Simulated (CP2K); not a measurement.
Consider fumaronitrile at its PBE geometry (Å).

```xyz
8

N     2.9665    0.5379   -0.1806
C     1.8667    0.2030    0.0299
C     0.5457   -0.2331    0.3262
C    -0.5457    0.2331   -0.3262
C    -1.8667   -0.2030   -0.0299
N    -2.9665   -0.5379    0.1806
H     0.4456   -0.9756    1.1197
H    -0.4456    0.9756   -1.1197
```

Method: CP2K XAS_TDP, all-electron GAPW, PBEh(45%), aug-cc-pVDZ, TDA, GW2X-corrected core level, no relativity.

Question: Where do the C K-edge lines lie, and how strong are they?

Leading lines: C2 288.10 eV and C3 286.79 eV. The leading line of an atom is its first one with 35 % of the strongest within 2.5 eV of its lowest line over the strength cut. Core ionisation energies at this level: C2 294.71 and C3 294.66 eV.

The first six lines of each atom with a strength over 0.0015:

| atom | energy (eV) | states | strength, one atom | above the computed threshold |
| --- | --- | --- | --- | --- |
| C2 (bonded to C and N), 2 alike | 288.10 | 1 | 0.0214 |  |
|  | 289.03 | 1 | 0.0538 |  |
|  | 291.61 | 1 | 0.0424 |  |
|  | 292.25 | 1 | 0.0018 |  |
|  | 293.73 | 1 | 0.0020 |  |
|  | 294.99 | 1 | 0.0028 | yes |
| C3 (bonded to 2 C and H), 2 alike | 286.79 | 1 | 0.0452 |  |
|  | 291.35 | 1 | 0.0058 |  |
|  | 292.27 | 1 | 0.0023 |  |
|  | 292.55 | 1 | 0.0127 |  |
|  | 293.06 | 1 | 0.0148 |  |
|  | 293.20 | 1 | 0.0046 |  |

Lines are vertical, at one geometry, with no vibrational structure. GW2X ionisation energies and lines can be off by 1 to 2 eV either way, and a good line position may hide errors that cancel. These values hold no scalar relativity, about 0.1 eV for C 1s. Rydberg lines, and the discretised continuum above threshold, depend on the basis and the box.

Measured cost: 22 s on 2 threads of Arm Neoverse V1, shared host (CP2K, core-level spectrum, PBEh(45%), all-electron, C4H2N2, 8 atoms, basis aug-cc-pVDZ).

[Banner, clock and machine lines of the logs are left out without a mark of their own.]

[Logs are printed without paths, hosts, clocks, repeated set-up lines and the standing remarks that a program may print on its own settings, such as how far it seeks lower states.]

[Hosts, paths, dates, database ids (printed as entryN), source tags and the programs' standing remarks are cut or masked in the printed files.]
